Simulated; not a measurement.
## What other settings do to the phonons of NaF(001) slab, 2 layers

Aim: a phonon run on NaF(001) slab, 2 layers at the usual settings, then tests of other inputs against it.

Method: DFT PBEsol, scalar-relativistic, plane waves, PAW.

## 1. The structure

The cell holds 4 atoms: 2 F and 2 Na. Its edges and angles: a = 3.192 Å, b = 3.192 Å, c = 28.430 Å, α = 90.0°, β = 90.0°, γ = 90.0°. Vacuum lies along c.

## 2. Zone-centre response

The cell comes from relaxations at this level that are not shown. The zone centre comes first: it holds the modes that light can see, as far as symmetry allows. The response to a homogeneous field gives the Born charges and the dielectric tensor.

input.yaml

```yaml
crystal:
  lattice:
    - [2.2573341426, 2.2573341426, 0.0]
    - [-2.2573341426, 2.2573341426, 0.0]
    - [0.0, 0.0, 28.42996954]
  atoms:
    - { symbol: F, position: [0.5, 0.5, 0.2279321711] }
    - { symbol: F, position: [0.0, 0.0, 0.3107599291] }
    - { symbol: Na, position: [0.0, 0.0, 0.2288390565] }
    - { symbol: Na, position: [0.5, 0.5, 0.3098530437] }
  periodic: [true, true, false]
kpoints:
  mp_grid: { grid: [8, 8, 1] }
hamiltonian:
  xc: pbesol
scf:
  occupations: { method: fixed }
output:
  eigenvalues: true
phonons:
  method: dfpt
  dielectric: true
```

Started as:

```sh
dft run input.yaml --threads 8 --pin off --max-ram 14336MiB --backend cpu --events-out ev --progress --plain --runs-dir out
```

Numbers of over 12 decimals in the logs are rounded to 6 here.

The program printed:

```text
Warning: phonons.dielectric: true without phonons.rigid_motions: the static dielectric tensor ε⁰ will be withheld (ε∞, Z* and the rows of modes are given); for a crystal or a slab, whose only rigid motions are the translations, set phonons.rigid_motions: translations
Warning: crystal.symmetry: narrowed to the stabiliser of the run's FFT grids — unitary ops 16 → 8. A phonons.method: dfpt run fills in the rows of the dynamical matrix that it does not solve by its symmetry operations, which is exact only for operations that map its FFT grids onto themselves: filled in by any other, the frequencies could depend on the order in which like atoms are typed, or, by more than the grids' own error, on where the crystal sits among the grids' points. Excluded: 8 operations. The run can therefore solve more perturbations, solve them on more k-points, or both, and cost more. [rest of the remark cut]
Engine: dft, aarch64-unknown-linux-gnu
Pseudopotentials: kind: paw
Pseudopotential: F, paw, valence charge 7, recommended cutoff 420 eV (normal), F.paw
Pseudopotential: Na, paw, valence charge 9, recommended cutoff 420 eV (normal), Na.paw
Functional definition: PBEsol
  exchange = pbesol_x
  correlation = pbesol_c
Crystal: 4 atoms, lattice volume = 289.733 Å³
Basis set: ecut = 420 eV, 5695 PW (Γ), exchange–correlation on 48×48×384 points (8 copies of the dense FFT grid, shifted against one another)
Bands: 20, of which v1, the nominal top of the filled ones, is band 16 counted from 1 (15 counted from 0)
Symmetry: 16 space group operations
k-points: 21 of 64 (irreducible under 2 space group operations, time reversal used)
Non-local potential: F, projectors of the file, l = 0: 2, l = 1: 2, l = 2: 1
Non-local potential: Na, projectors of the file, l = 0: 3, l = 1: 2, l = 2: 1
PAW form: soft (Blöchl's): semilocal exchange-correlation on the pseudo side does not see the compensation charge
PAW frozen core: F, regenerated for the run's functional, and the local potential with it (the file was generated under x = pbe(κ = 0.804, μ = 0.219515), c = pbe(β = 0.066725))
PAW frozen core: Na, regenerated for the run's functional, and the local potential with it (the file was generated under x = pbe(κ = 0.804, μ = 0.219515), c = pbe(β = 0.066725))
PAW one-centre angular grid: F, 110 points (default); XC on 64 Gauss nodes
PAW one-centre angular grid: Na, 110 points (default); XC on 64 Gauss nodes
Initial density: superposition of atomic densities (neutral atoms: chi_scale 0, normalization atom), corrected by the library's trained network
Initial wavefunctions: pseudopotential atomic-orbital guess
Functional: x = pbesol(κ = 0.804, μ = 0.123457), c = pbesol(β = 0.046)
SCF iter   1: F=—  HF=-4557.491912 eV  |F-HF|=—  |Δ(HF+E_count)|=         —  Δρ=4.72e-3  dr2=3.90e-2  ethr=1.77e-3  ⟨swp⟩=5.0  Hψ=1723  notcnv=0  defer=34
preconditioner: auto → none  [insulator: Δε(μ)=5.660 eV  Ē_g=19.887 eV  n_scr=16 (ndim 8)  ℏωp=11.5 eV  f_vac=0.808  ε∞_Penn≈1.3]
SCF iter   2: F=—  HF=-4557.482013 eV  |F-HF|=—  |Δ(HF+E_count)|=   9.90e-3  Δρ=2.31e-3  dr2=9.29e-3  ethr=1.22e-4  ⟨swp⟩=2.7  Hψ=935  notcnv=0  defer=42
SCF iter   3: F=—  HF=-4557.479457 eV  |F-HF|=—  |Δ(HF+E_count)|=   2.56e-3  Δρ=3.06e-4  dr2=1.75e-4  ethr=2.90e-5  ⟨swp⟩=2.5  Hψ=695  notcnv=0  defer=42
SCF iter   4: F=—  HF=-4557.479597 eV  |F-HF|=—  |Δ(HF+E_count)|=   1.40e-4  Δρ=8.80e-5  dr2=1.15e-5  ethr=5.47e-7  ⟨swp⟩=3.3  Hψ=880  notcnv=0  defer=42
SCF iter   5: F=—  HF=-4557.479658 eV  |F-HF|=—  |Δ(HF+E_count)|=   6.05e-5  Δρ=4.57e-5  dr2=3.67e-6  ethr=3.60e-8  ⟨swp⟩=3.5  Hψ=829  notcnv=0  defer=42
SCF iter   6: F=—  HF=-4557.479661 eV  |F-HF|=—  |Δ(HF+E_count)|=   3.58e-6  Δρ=1.52e-5  dr2=3.97e-7  ethr=1.15e-8  ⟨swp⟩=3.0  Hψ=617  notcnv=0  defer=42
SCF iter   7: F=—  HF=-4557.479735 eV  |F-HF|=—  |Δ(HF+E_count)|=   7.35e-5  Δρ=3.17e-6  dr2=1.77e-8  ethr=1.24e-9  ⟨swp⟩=2.1  Hψ=621  notcnv=0  defer=42
SCF iter   8: F=—  HF=-4557.479735 eV  |F-HF|=—  |Δ(HF+E_count)|=   4.00e-9  Δρ=1.04e-6  dr2=1.84e-9  ethr=5.52e-11  ⟨swp⟩=2.1  Hψ=603  notcnv=0  defer=42
SCF iter   9: F=-4557.479735 eV  HF=-4557.479735 eV  |F-HF|=5.09e-11  |Δ(HF+E_count)|=  4.42e-10  Δρ=1.49e-8  dr2=3.66e-13  ethr=1.00e-12  ⟨swp⟩=14.5  Hψ=3606  notcnv=0
SCF 1 converged in 9 iterations: F = -4557.479735 eV  dr2 = 3.66e-13
  greatest PAW one-centre occupation: 0.999 electrons in one spin orbital (limit 2), on the Na atom at site 3 (counted from 0), in its partial waves of l = 0
DFPT response loops at Γ: preconditioner auto → none (the input reference at scf.mixing.eps_inf says where Resta's filter doesn't serve); β = 0.50; Broyden in place of MSR1
SCF converged after 9 iterations
Free energy (F): -4557.479735 eV
Harris-Foulkes:  -4557.479735 eV  (|F-HF|=5.09e-11)
Internal energy: -4557.479735 eV  (E = F + TS)
E sigma→0 (E₀):  -4557.479735 eV
Fermi energy:    -6.830233 eV
--- Per-component energies (eV) ---
  E_band       = -716.270190
  E_kinetic    = 656.660866
  E_local      = -55328.619417  (includes V_loc(G=0)·N_el)
  E_nonlocal   = 379.670025
  E_hartree    = 27044.859940
  E_xc         = -235.972695
  E_vxc        = -304.593080  (∫ρ·V_xc dr)
  E_paw        = -894.017922  (= ΣΔE_a)
  E_vpaw       = -209.112429  (= ΣTr[D̂ρ^β])
  E_aug_tail   = 0.003993  (compensation charges beyond the density's cutoff)
  E_ewald      = 23819.741202
  E_core_change = 0.194273  (= ΣΔE_core)
  E_smearing   = -0.000000  (= −TS)
  E_closure    = -0.000000  (closes the sum)
  Σ components = -4557.479735   (vs F -4557.479735, Δ=0.00e0)
--- Band table (eV; the first three rows and the last of 21) ---
  k-point 0: bands = [... 12 lower, -7.0244, -7.0244, -6.8302, -6.8302, -1.0622 (-1.0622°), -0.5786 (-0.5797°), 0.3037, 0.4648]
  k-point 1: bands = [... 12 lower, -7.0259, -7.0093, -6.9962, -6.8468, -0.7694 (-0.7695°), -0.3569 (-0.3579°), 0.5483, 0.6942]
  k-point 2: bands = [... 12 lower, -7.2951, -7.0269, -6.9949, -6.8899, 0.0260 (0.0259°), 0.2990 (0.2981°), 1.2683, 1.3787]
  k-point 20: bands = [... 12 lower, -7.4494, -7.4494, -7.0793, -7.0793, 5.7317, 5.7317, 6.1098, 6.1098]
  ° read free of the cell's end (the report's vacuum.weakly_bound_levels)
--- Phonons (Γ-DFPT): 8 representative perturbations + reference, on 21 of 64 k-points (Σ response iterations 30) ---
  ASR residual: 3.434e-3 → 0.000e0 eV/Å²; symmetrization residual: 7.669e-6 eV/Å²
  The last average, over the group as it would stand without the narrowing to the FFT grids, took up to 1.115e-4 eV/Å² of the zone centre's force constants
  ASR residual per site (eV/Å²): 1.28e-3 1.11e-3 2.98e-3 3.43e-3
  Γ frequencies (cm⁻¹): 0.00 0.00 0.00 102.57 102.57 185.95 266.77 284.88 284.88 290.80 290.80 335.51
  ε∞ (high-frequency dielectric tensor):
        1.157139    -0.000000     0.000000
       -0.000000     1.157139     0.000000
        0.000000     0.000000     1.089194
  α∞ (the layer's polarisability for a field applied outside it; Å, Gaussian; ε∞ is over the cell's 28.430 Å):
        0.355509    -0.000000     0.000000
       -0.000000     0.355509     0.000000
        0.000000     0.000000     0.201791
  ε⁰ (static dielectric tensor): not given — the deck does not say what the cell's rigid motions are, and on a molecule in a box or a wire the rigid rotations would enter the sum over the modes at Γ. For a crystal or a slab, whose only rigid motions are the translations, set phonons.rigid_motions: translations.
  Born effective charges Z* (e; rows j = field, columns β = displacement):
    site 0:
        -1.02084    0.00000    0.00000
         0.00000   -1.02084    0.00000
        -0.00000    0.00000   -0.52642
    site 1:
        -1.02084    0.00000    0.00000
         0.00000   -1.02084    0.00000
         0.00000   -0.00000   -0.52642
    site 2:
         1.02084    0.00000    0.00000
         0.00000    1.02084    0.00000
         0.00000    0.00000    0.52642
    site 3:
         1.02084    0.00000    0.00000
         0.00000    1.02084    0.00000
        -0.00000    0.00000    0.52642
  Z* charge neutrality: 7.294e-5 e pre-enforcement
  k-mesh period / interband length: 25.5 Å / 0.82 Å = 31.06 at k = (0.0000, 0.0000, 0.0000), direct gap 5.768 eV — 14 or more, which is no proof of convergence; an axis of the mesh has one division: compare the results on two meshes, or along an axis of vacuum in a longer cell
  optical modes at Γ without the LO–TO term, one row a degenerate level:
      ω (cm⁻¹)  modes    IR ((D/Å)²/amu)
        102.57      2             0.0000
        185.95      1             0.0000
        266.77      1             0.0000
        284.88      2             9.2451
        290.80      2             0.0000
        335.51      1             1.2292
```

It took 31 s on 8 threads of Arm Neoverse N1, shared host; peak memory 1.1 GiB.

The column dr2 measures how far the density is from self-consistency, as an energy; F and HF (Harris–Foulkes) agree once it is small.

Numbers from this step:

```yaml
gap_on_the_k_mesh: 5.768 eV
sum_rule_residual_before_enforcement: 0.003434 eV/Å²
miss_of_the_charge_sum_rule: 7.29e-5 e
point_group: 4/mmm
area_per_atom: 2.548 Å²
highest_optical_mode_at_the_zone_centre_no_lo_to_term: 335.5 cm⁻¹
lowest_optical_zone_centre_mode: 102.6 cm⁻¹
largest_born_charge_third_of_the_trace: -0.8560 e
```

Without the LO-TO term. Patterns of degenerate modes are one choice out of their space. The modes at Γ (shares of kinetic energy by element, %):

```
mode  frequency (cm⁻¹)  symmetry  F %  Na %
   1               0.0  acoustic   45    55
   2               0.0  acoustic   45    55
   3               0.0  acoustic   45    55
   4             102.6        Eg   44    56
   5             102.6        Eg   44    56
   6             185.9       A1g   37    63
   7             266.8       A1g   63    37
   8             284.9        Eu   55    45
   9             284.9        Eu   55    45
  10             290.8        Eg   56    44
  11             290.8        Eg   56    44
  12             335.5       A2u   55    45
```

Displacements in mode 5 (102.6 cm⁻¹), the largest set to 1:
```
F1   0.00 -0.97  0.00
F2   0.00  0.97  0.00
Na3  0.00 -1.00  0.00
Na4  0.00  1.00  0.00
```

Displacements in mode 12 (335.5 cm⁻¹), the largest set to 1:
```
F1   0.00  0.00  1.00
F2   0.00  0.00  1.00
Na3  0.00  0.00 -0.83
Na4  0.00  0.00 -0.83
```

Before it was imposed, the acoustic sum rule was missed by 0.0034 eV/Å² and the charge sum rule by 7.3e-5 e. Small misses are needed for a sound result but don't prove that mesh and cutoff are converged. The lowest optical mode is real, 103 cm⁻¹.

[end of part 1 of 2]

[Logs are printed without paths, hosts, clocks, repeated set-up lines and the standing remarks that a program may print on its own settings, such as how far it seeks lower states.]

[Hosts, paths, dates, database ids (printed as entryN), source tags and the programs' standing remarks are cut or masked in the printed files.]
